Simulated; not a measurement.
# Hf2NOS MXene bilayer (like faces together) in a perpendicular field, part 2 of 4

Aim: how the Hf2NOS MXene bilayer (like faces together) screens a field along its normal, and what the field does to its bands. A positive field points along +c.

Plane-wave DFT, PBE-D4, built-in PAW.

So far. Step 2 (Relaxation): The lattice constant a goes from 3.217 to 3.299 Å.

**3. Atoms held, field 0, start network**

A sawtooth potential applies the field, turning back in the middle of the vacuum. With the dipole correction the typed value is the field outside the slab. The induced dipole is small, so the SCF threshold is tight.

The cell differs from the one that the last finished run ended in (c 59.373 → 30.643 Å).

Contents of input.yaml:

```yaml
crystal:
  lattice:
    - [3.2989164891, 0.0, 0.0]
    - [-1.6494582446, 2.8569454845, 0.0]
    - [0.0, 0.0, 30.6427443578]
  atoms:
    - { symbol: S, position: [0.3333333333, 0.6666666667, 0.2937073747] }
    - { symbol: Hf, position: [0.6666666667, 0.3333333333, 0.3454546266] }
    - { symbol: "N", position: [0.0, 0.0, 0.389329866] }
    - { symbol: Hf, position: [0.3333333333, 0.6666666667, 0.4308023512] }
    - { symbol: O, position: [0.6666666667, 0.3333333333, 0.4619113297] }
    - { symbol: S, position: [0.6666666667, 0.3333333333, 0.7062926253] }
    - { symbol: Hf, position: [0.0, 0.0, 0.6545928527] }
    - { symbol: "N", position: [0.3333333333, 0.6666666667, 0.610645168] }
    - { symbol: Hf, position: [0.6666666667, 0.3333333333, 0.5687711871] }
    - { symbol: O, position: [0.0, 0.0, 0.5389047358] }
kpoints:
  mp_grid: { grid: [18, 18, 1] }
  band_path:
    path: [[0, 0, 0], [0.5, 0, 0], [0.33333333, 0.33333333, 0], [0, 0, 0]]
    npoints: 16
hamiltonian:
  xc: pbe
  dispersion: d4
scf:
  occupations: { method: fermi_dirac, width: 0.02585 }
  convergence: { dr2_threshold: 1.0e-10 }
efield:
  axis: 3
  dipole_correction: true
  ramp_position: 0.97
  ramp_width: 0.06
  amplitude: 0
output:
  dos: { projected: true, e_range: [-6, 5] }
  bader: true
  write_potential: true
  write_density: true
  volumetric_format: npy
  elf: true
```

Command:

```
> dft run input.yaml --threads 4 --pin off --max-ram 12288MiB --backend cpu --events-out ev --progress --plain --runs-dir out
```

Numbers of over 12 decimals in the logs are rounded to 6 here.

The program printed:

```text
[...]
Crystal: 10 atoms, lattice volume = 288.802 Å³
Basis set: ecut = 420 eV, 5731 PW (Γ)
Bands: 83, of which v1, the nominal top of the filled ones, is band 69 counted from 1 (68 counted from 0)
Symmetry: 6 space group operations
[...]
k-points: 37 of 324 (time reversal used)
[...]
SCF iter   1: F=—  HF=-66609.800618 eV  |F-HF|=—  |Δ(HF+E_count)|=         —  Δρ=5.16e-3  dr2=8.97e-1  ethr=1.77e-3  p=0.002 e·Å  D=9.63e-4 V/Å  ΔV_dip=-0.03 eV  dr2_dipole=7.01e-2  V_vac-E_F(+/−)=5.94/5.97 eV  ⟨swp⟩=8.0  Hψ=12252  notcnv=0  defer=123
efield: sawtooth ramp at fractional position 0.9700 (set: `efield.ramp_position`, or a place that a band, a saddle search or an elastic batch's reference lends), width 0.0600; the density the first Hamiltonian is built on has a dipole p = 0.002 e·Å; the dipole correction subtracts the counter field D = 9.63e-4 V/Å, which shifts the + side's vacuum level by -0.03 eV against the − side's; the planar-averaged density in the ramp window peaks in size at 1.8e-5 e/Å³
[...]
SCF iter   2: F=—  HF=-66609.751031 eV  |F-HF|=—  |Δ(HF+E_count)|=   4.96e-2  Δρ=1.77e-3  dr2=6.59e-2  ethr=6.50e-4  p=0.005 e·Å  D=2.93e-3 V/Å  ΔV_dip=-0.09 eV  dr2_dipole=2.93e-3  V_vac-E_F(+/−)=5.47/5.56 eV  ⟨swp⟩=2.0  Hψ=3824  notcnv=0  defer=237
[...]
SCF iter  14: F=-66609.749646 eV  HF=-66609.749646 eV  |F-HF|=2.62e-10  |Δ(HF+E_count)|=  7.28e-11  Δρ=3.95e-8  dr2=1.59e-11  ethr=1.00e-12  p=0.003 e·Å  D=1.72e-3 V/Å  ΔV_dip=-0.05 eV  dr2_dipole=3.72e-12  V_vac-E_F(+/−)=5.39/5.45 eV  ⟨swp⟩=3.3  Hψ=6829  notcnv=0
SCF 1 converged in 14 iterations: F = -66609.749646 eV  dr2 = 1.59e-11
[...]
NSCF: frozen V_eff on 49 k-points
efield: sawtooth ramp at fractional position 0.9700 (kept from the solve that this one continues, or follows in the run), width 0.0600; the density the first Hamiltonian is built on has a dipole p = 0.003 e·Å; the dipole correction subtracts the counter field D = 1.72e-3 V/Å, which shifts the + side's vacuum level by -0.05 eV against the − side's; the planar-averaged density in the ramp window peaks in size at 2.2e-6 e/Å³
[...]
SCF converged after 14 iterations
Free energy (F): -66609.749646 eV
[...]
Internal energy: -66609.740559 eV  (E = F + TS)
E sigma→0 (E₀):  -66609.745102 eV
Entropy (-TS):   -0.009087 eV (-0.909 meV/atom)
Fermi energy:    5.480497 eV
Dipole field:    D = 0.001720 V/Å  (p = 0.002745 e·Å, saw-weighted, corrected)
Work function:   Φ+ = 5.3943 eV   Φ− = 5.4470 eV
Levels:          The Fermi level and band energies are counted from a zero that moves with the ramp; work functions are not
[...]
--- Band table (eV; the first three rows and the last of 37) ---
  k-point 0: bands = [... 65 lower, 4.3343, 4.3733, 4.3733, 6.1300, 6.1429, 6.1429, 6.1725, 6.1725, ... 10 higher]
  k-point 1: bands = [... 65 lower, 4.1691, 4.2527, 4.2940, 6.0070, 6.0489, 6.2720, 6.3028, 6.3126, ... 10 higher]
  k-point 2: bands = [... 65 lower, 3.8038, 4.0801, 4.1253, 5.7601, 5.8008, 6.5754, 6.5915, 6.6072, ... 10 higher]
  k-point 36: bands = [... 65 lower, 1.9776, 2.4278, 2.4742, 6.6754, 6.7326, 6.9326, 7.0193, 7.6216, ... 10 higher]
--- Bader charges: 10 sites ---
  site symbol  charge [e]  shift [e]
     0      S     -1.0119     0.0002
     1     Hf      1.9150     0.0005
     2      N     -1.9084     0.0010
     3     Hf      2.3082     0.0033
     4      O     -1.3202     0.0026
     5      S     -1.0125     0.0002
     6     Hf      1.9171     0.0005
     7      N     -1.9030     0.0009
     8     Hf      2.3304     0.0035
     9      O     -1.3146     0.0029
  estimated error of the sums over rays = 8.5e-4 e
```

It took 81 s on 4 threads of Arm Neoverse V1, shared host; peak memory 1.4 GiB; 5.3 min of CPU time.

In the SCF lines HF is the Harris–Foulkes energy and dr2 the Hartree energy of the density residual, in eV; the loop may stop once dr2 is under the threshold and the program's other checks hold. Hψ counts applications of the Hamiltonian.

Numbers from this step:

```yaml
energy_at_zero_smearing: -66609.7451 eV
work_function_upper_face: 5.394 eV
work_function_lower_face: 5.447 eV
dipole_along_the_normal: 0.002745 e·Å
step_between_the_vacuum_levels: -0.05271 eV
```

Running mean over a fixed 2.7 Å (it still follows the layers) of the planar mean; the ramp of the sawtooth is left out. The electron's electrostatic potential energy less the Fermi level by z:

z (Å), electron's electrostatic potential energy less the Fermi level (eV) and a bar from the least value:
```
        4        5.4 ##############################
        5        5.4 ##############################
        6        5.4 ##############################
        7        4.8 #############################
        8        0.7 #####################
        9       -4.4 ############
       10       -9.2 ###
       11       -9.8 ##
       12      -10.4 #
       13      -11.0 
       14       -7.5 ######
       15       -2.5 ################
       16       -3.9 #############
       17       -9.3 ###
       18      -10.9 
       19      -10.2 #
       20       -9.5 ###
       21       -8.3 #####
       22       -2.3 ################
       23        2.3 ########################
       24        5.2 ##############################
       25        5.4 ##############################
       26        5.4 ##############################
       27        5.4 ##############################
```

The density of states has structure finer than the step of the table below, so its rows give means over 0.2 eV, whole bins alone (the curve runs from -6 to 1.99 eV). Peaks (eV: height): -5.83: 13.9, -5.04: 11.6, -4.68: 14.5, -4.51: 18.9, -4.37: 18.4, -4.13: 16.5, -2.88: 13.6.

Table of density of states by energy, zero at the Fermi level; means over each step:

```tsv
energy (eV)	density of states (states/eV a cell)
-5.8	8.43
-5.6	6.04
-5.4	6.80
-5.2	7.06
-5.0	7.14
-4.8	5.97
-4.6	12.4
-4.4	12.0
-4.2	10.6
-4.0	9.13
-3.8	3.45
-3.6	1.65
-3.4	3.04
-3.2	3.55
-3.0	6.29
-2.8	7.52
-2.6	3.65
-2.4	3.35
-2.2	3.53
-2.0	4.69
-1.8	3.38
-1.6	1.97
-1.4	1.25
-1.2	0.605
-1.0	0.782
-0.8	1.79
-0.6	1.87
-0.4	2.06
-0.2	2.24
0.0	2.50
0.2	3.29
0.4	2.72
0.6	1.63
0.8	3.14
1.0	3.23
1.2	2.68
1.4	2.96
1.6	3.36
1.8	5.09
```

Projected DOS per atom over height of the atomic layer and energy from the Fermi level. Layers: S Hf N Hf O O Hf N Hf S from below.

Ten even steps from '_' (0.01 states/eV) to '@' (2.17 states/eV), each cell a mean:
```
__--..++____++..--__
__::__::____--__::__
__::__::____::__::__
__..__::____::__::__
__::__::____::__::__
__::__..____..__::__
__..__..____..__..__
__..____________..__
____________________
::________________..
++..____________..++
++..____________..**
++..____________..++
@@::::__....__::::@@
==..____________..==
::..______________::
++--++__**++__==::==
==--**..##@@..##--==
--::==..##++..==::--
..::==::++==..==::::
__..++::++==::++..__
__..==--%%%%--==..__
```
Columns: height of the atomic layer (Å) from 9 to 21.6 (not evenly spaced); rows upwards: energy from the Fermi level (eV) from -5.96 to 1.96.

Electronic bands along the path, in eV, zero at the Fermi level:

```tsv
point	band 65	band 66	band 67	band 68	band 69	band 70	band 71	band 72
Γ	-1.15	-1.15	-1.11	-1.11	0.65	0.66	0.66	0.69
halfway	-2.57	-2.53	-1.75	-1.70	-0.47	-0.41	1.72	1.77
M	-2.84	-2.79	-1.93	-1.88	-1.06	-1.00	1.70	1.92
halfway	-3.30	-3.26	-2.65	-2.60	-0.05	0.04	2.11	2.25
K	-3.53	-3.50	-3.05	-3.01	1.19	1.25	1.45	1.54
halfway	-2.86	-2.82	-2.19	-2.14	0.44	0.47	0.66	0.68
Γ	-1.15	-1.15	-1.11	-1.11	0.65	0.66	0.66	0.69
```

ELF in the ca plane at fractional y = 0.333, with atoms of Hf and O and S within 0.2 Å of it. It is the smooth field of the valence electrons, not physical close to the nuclei.

Values, 5 rows by 16 columns, each cell a mean:
```
0.24 0.72 0.35 0.11 0.53 0.35 0.22 0.24 0.73 0.82 0.59 0.08 0.00 0.00 0.00 0.00
0.45 0.63 0.55 0.12 0.80 0.58 0.19 0.43 0.51 0.59 0.75 0.15 0.00 0.00 0.00 0.00
0.26 0.72 0.36 0.10 0.55 0.37 0.23 0.25 0.73 0.81 0.60 0.08 0.00 0.00 0.00 0.00
0.19 0.18 0.07 0.42 0.24 0.33 0.36 0.19 0.34 0.39 0.12 0.01 0.00 0.00 0.00 0.00
0.18 0.15 0.07 0.44 0.25 0.33 0.36 0.21 0.32 0.36 0.10 0.01 0.00 0.00 0.00 0.00
```
Columns run along c (16.0 Å, from fractional 0.42 to 0.94 of the cell), rows up along a (3.3 Å). Atoms in or near the plane, at fractional coordinates: O at (0.46, 0.67), S at (0.71, 0.67), Hf at (0.57, 0.67).

Electrostatic potential energy in the ca plane at fractional y = 0.333, with atoms of Hf and O and S within 0.2 Å of it. With pseudopotentials it is smooth inside the atoms' cores, unlike the true potential.

Values in eV, 5 rows by 16 columns, each cell a mean:
```
-24 -10   4  -1  -5   8  -3 -26  -5   3   1 -16  -1  11  11  11
-33 -21   4  -8 -29   7 -12 -34 -14   5   1 -27 -12  10  11  11
-25 -11   4  -1  -7   8  -4 -27  -6   4   2 -17  -1  11  11  11
  1   3   0  -7   5   9   5   0   3  -2  -5   5   9  11  11  11
  2   3   0  -7   4   9   5   1   4  -2  -5   6   9  11  11  11
```
Columns run along c (16.0 Å, from fractional 0.33 to 0.85 of the cell; values clipped at the 3rd and 97th percentile), rows up along a (3.3 Å). Atoms in or near the plane, at fractional coordinates: Hf at (0.35, 0.67), O at (0.46, 0.67), S at (0.71, 0.67), Hf at (0.57, 0.67).

Valence density in the ca plane at fractional y = 0.333, with atoms of Hf and O and S within 0.2 Å of it. It is the smooth field of the valence electrons, not physical close to the nuclei.

Values in e/Å³, 5 rows by 16 columns, each cell a mean:
```
 0  2  0  0  5  2  0  0  1  1  0  0  0  0  0  0
 1  5  1  0 18  7  0  0  1  1  0  0  0  0  0  0
 0  2  0  0  5  2  0  0  1  1  0  0  0  0  0  0
 1  0  0  0  0  0  0  1  0  0  0  0  0  0  0  0
 1  0  0  0  0  0  0  1  0  0  0  0  0  0  0  0
```
Columns run along c (16.0 Å, from fractional 0.42 to 0.94 of the cell), rows up along a (3.3 Å). Atoms in or near the plane, at fractional coordinates: O at (0.46, 0.67), S at (0.71, 0.67), Hf at (0.57, 0.67).

The work function of the upper face is 5.39 eV.

**4. Atoms held, field 0.1 V/Å**

Changes to input.yaml since step 3:

```diff
@@ -30,8 +30,6 @@
   dipole_correction: true
-  ramp_position: 0.97
-  ramp_width: 0.06
-  amplitude: 0
+  ramp_position: 0.9592
+  ramp_width: 0.0816
+  amplitude: 0.1
 output:
-  dos: { projected: true, e_range: [-6, 5] }
-  bader: true
   write_potential: true
@@ -39,2 +37 @@
   volumetric_format: npy
-  elf: true
```

The program printed:

```text
[...]
Crystal: 10 atoms, lattice volume = 288.802 Å³
Basis set: ecut = 420 eV, 5731 PW (Γ)
Bands: 83, of which v1, the nominal top of the filled ones, is band 69 counted from 1 (68 counted from 0)
Symmetry: 6 space group operations
[...]
k-points: 37 of 324 (time reversal used)
[...]
k-point 0: bands = [... 65 lower, 4.3399, 4.3672, 4.3672, 6.1316, 6.1423, 6.1423, 6.1725, 6.1725, ... 10 higher]
  k-point 1: bands = [... 65 lower, 4.1638, 4.2583, 4.2880, 6.0076, 6.0480, 6.2715, 6.3027, 6.3127, ... 10 higher]
  k-point 2: bands = [... 65 lower, 3.8001, 4.0860, 4.1189, 5.7602, 5.8003, 6.5751, 6.5919, 6.6070, ... 10 higher]
  k-point 36: bands = [... 65 lower, 1.9683, 2.4414, 2.4602, 6.6747, 6.7329, 6.9321, 7.0191, 7.6221, ... 10 higher]
[key lines of the parts left out:]
SCF converged after 16 iterations
Free energy (F): -66609.753701 eV
Fermi energy:    5.480178 eV
Dipole field:    D = 0.049101 V/Å  (p = 0.078366 e·Å, saw-weighted, corrected)
```

Wall time 70 s (4 threads); peak memory 1.4 GiB; 4.6 min of CPU time.

The dipole is 0.0784 e·Å, 0.0756 e·Å from its value without field.

**5. Atoms held, field -0.1 V/Å**

Changes to input.yaml since step 4:

```diff
@@ -32,3 +32,3 @@
   ramp_width: 0.0816
-  amplitude: 0.1
+  amplitude: -0.1
 output:
```

The program printed:

```text
[...]
Crystal: 10 atoms, lattice volume = 288.802 Å³
Basis set: ecut = 420 eV, 5731 PW (Γ)
Bands: 83, of which v1, the nominal top of the filled ones, is band 69 counted from 1 (68 counted from 0)
Symmetry: 6 space group operations
[...]
k-points: 37 of 324 (time reversal used)
[...]
k-point 0: bands = [... 65 lower, 4.3281, 4.3789, 4.3789, 6.1277, 6.1429, 6.1429, 6.1720, 6.1720, ... 10 higher]
  k-point 1: bands = [... 65 lower, 4.1744, 4.2465, 4.2997, 6.0059, 6.0493, 6.2719, 6.3024, 6.3120, ... 10 higher]
  k-point 2: bands = [... 65 lower, 3.8079, 4.0737, 4.1312, 5.7594, 5.8009, 6.5753, 6.5905, 6.6068, ... 10 higher]
  k-point 36: bands = [... 65 lower, 1.9864, 2.4138, 2.4877, 6.6755, 6.7318, 6.9326, 7.0190, 7.6207, ... 10 higher]
[key lines of the parts left out:]
SCF converged after 16 iterations
Free energy (F): -66609.753153 eV
Fermi energy:    5.480332 eV
Dipole field:    D = -0.045664 V/Å  (p = -0.072881 e·Å, saw-weighted, corrected)
```

Wall time 69 s (4 threads); peak memory 1.4 GiB.

The dipole is -0.0729 e·Å, -0.0756 e·Å from its value without field.

**6. Single point, field 0.5 V/Å**

Changes to input.yaml since step 5:

```diff
@@ -30,5 +30,5 @@
   dipole_correction: true
-  ramp_position: 0.9592
-  ramp_width: 0.0816
-  amplitude: -0.1
+  ramp_position: 0.9059
+  ramp_width: 0.1882
+  amplitude: 0.5
 output:
```

The program printed:

```text
[...]
Crystal: 10 atoms, lattice volume = 288.802 Å³
Basis set: ecut = 420 eV, 5731 PW (Γ)
Bands: 83, of which v1, the nominal top of the filled ones, is band 69 counted from 1 (68 counted from 0)
Symmetry: 6 space group operations
[...]
k-points: 37 of 324 (time reversal used)
[...]
k-point 0: bands = [... 65 lower, 4.3361, 4.3597, 4.3597, 6.1291, 6.1352, 6.1352, 6.1678, 6.1678, ... 10 higher]
  k-point 1: bands = [... 65 lower, 4.1566, 4.2562, 4.2788, 6.0034, 6.0395, 6.2649, 6.2976, 6.3074, ... 10 higher]
  k-point 2: bands = [... 65 lower, 3.7954, 4.0867, 4.1070, 5.7543, 5.7938, 6.5688, 6.5866, 6.6015, ... 10 higher]
  k-point 36: bands = [... 65 lower, 1.9852, 2.3992, 2.4916, 6.6669, 6.7295, 6.9252, 7.0129, 7.6188, ... 10 higher]
[key lines of the parts left out:]
SCF converged after 17 iterations
Free energy (F): -66609.845544 eV
Fermi energy:    5.473988 eV
Dipole field:    D = 0.238644 V/Å  (p = 0.380881 e·Å, saw-weighted, corrected)
```

The job ended after 71 s (4 threads; peak memory 1.4 GiB; 4.7 min of CPU time).

The dipole is 0.381 e·Å, 0.378 e·Å from its value without field.

**7. Single point, field -0.3 V/Å**

Changes to input.yaml since step 6:

```diff
@@ -30,6 +30,8 @@
   dipole_correction: true
-  ramp_position: 0.9059
-  ramp_width: 0.1882
-  amplitude: 0.5
+  ramp_position: 0.9569
+  ramp_width: 0.0863
+  amplitude: -0.3
 output:
+  dos: { projected: true, e_range: [-6, 5] }
+  bader: true
   write_potential: true
@@ -37 +39,2 @@
   volumetric_format: npy
+  elf: true
```

The program printed:

```text
[...]
Crystal: 10 atoms, lattice volume = 288.802 Å³
Basis set: ecut = 420 eV, 5731 PW (Γ)
Bands: 83, of which v1, the nominal top of the filled ones, is band 69 counted from 1 (68 counted from 0)
Symmetry: 6 space group operations
[...]
k-points: 37 of 324 (time reversal used)
[...]
--- Bader charges: 10 sites ---
  site symbol  charge [e]  shift [e]
     0      S     -0.9991     0.0002
     1     Hf      1.9168     0.0005
     2      N     -1.9076     0.0010
     3     Hf      2.3086     0.0033
     4      O     -1.3200     0.0026
     5      S     -1.0253     0.0002
     6     Hf      1.9151     0.0005
     7      N     -1.9038     0.0009
     8     Hf      2.3300     0.0035
     9      O     -1.3149     0.0029
  estimated error of the sums over rays = 8.2e-4 e
[key lines of the parts left out:]
SCF converged after 17 iterations
Free energy (F): -66609.782855 eV
Fermi energy:    5.478794 eV
Dipole field:    D = -0.140445 V/Å  (p = -0.224154 e·Å, saw-weighted, corrected)
```

It took 89 s on 4 threads; peak memory 1.4 GiB; 5.8 min of CPU time.

The dipole is -0.224 e·Å, -0.227 e·Å from its value without field.

**8. Response, atoms held**

This step: plane-wave DFT, PBE-D4, built-in PAW; response to a field along the normal, atoms held.

The dipoles give the slope, and the difference of two potentials shows where the field is screened.

This step gave:

* equivalent conductor thickness p/(ε₀AE): 14.52 Å
* distance between the outer atoms: 12.64 Å

Dipole of the cell against applied field:

```tsv
applied field (V/Å)	dipole of the cell (e·Å)
-0.300	-0.224
-0.100	-0.0729
0.000	0.00275
0.100	0.0784
0.500	0.381
```

Local field over the applied field, running mean. From the potentials at -0.1 and 0.1 V/Å; running mean over 2.5 Å. Local field over applied field against z:

```tsv
z (Å)	local field over applied field
5	0.998
6	0.978
7	0.839
8	0.505
9	0.171
10	0.0478
11	0.0357
12	0.0181
13	-0.00176
14	-0.0105
15	-0.0191
16	-0.0177
17	-0.00812
18	0.00408
19	0.0271
20	0.0370
21	0.0656
22	0.276
23	0.633
24	0.915
25	0.990
26	0.999
```

Electrons, planar mean, per unit field. The induced electron density by z:

z (Å), induced electron density (e/Å³ per V/Å) and a bar from the least value:
```
        5    0.00001 #############
        6    0.00009 #############
        7    0.00087 #################
        8    0.00379 ##############################
        9    0.00064 ###############
       10   -0.00057 ##########
       11    0.00014 #############
       12    0.00038 ##############
       13   -0.00001 ############
       14    0.00007 #############
       15    0.00010 #############
       16   -0.00012 ############
       17   -0.00008 ############
       18    0.00006 #############
       19   -0.00017 ############
       20   -0.00011 ############
       21   -0.00024 ###########
       22   -0.00171 #####
       23   -0.00271 
       24   -0.00041 ###########
       25   -0.00004 ############
       26    0.00000 ############
```

By hand: between -0.1 and 0.1 V/Å the dipole changes by 0.1512 e·Å, a slope of 0.7562 e·Å²/V. A perfect conductor of thickness t has p = ε₀AEt, so t = 180.95 × 0.7562 / 9.425 = 14.52 Å (e/ε₀ = 180.95 V·Å, A in Å²).

The induced dipole is that of a conductor 14.52 Å thick.

[end of part 2 of 4]

[Logs are printed without paths, hosts, clocks, repeated set-up lines and the standing remarks that a program may print on its own settings, such as how far it seeks lower states.]

[Hosts, paths, dates, database ids (printed as entryN), source tags and the programs' standing remarks are cut or masked in the printed files.]

[Maps of the electrostatic potential energy from the program leave out the sawtooth potential of an applied field or a dipole correction, so their vacuum need not be flat; planar profiles and work functions include it.]
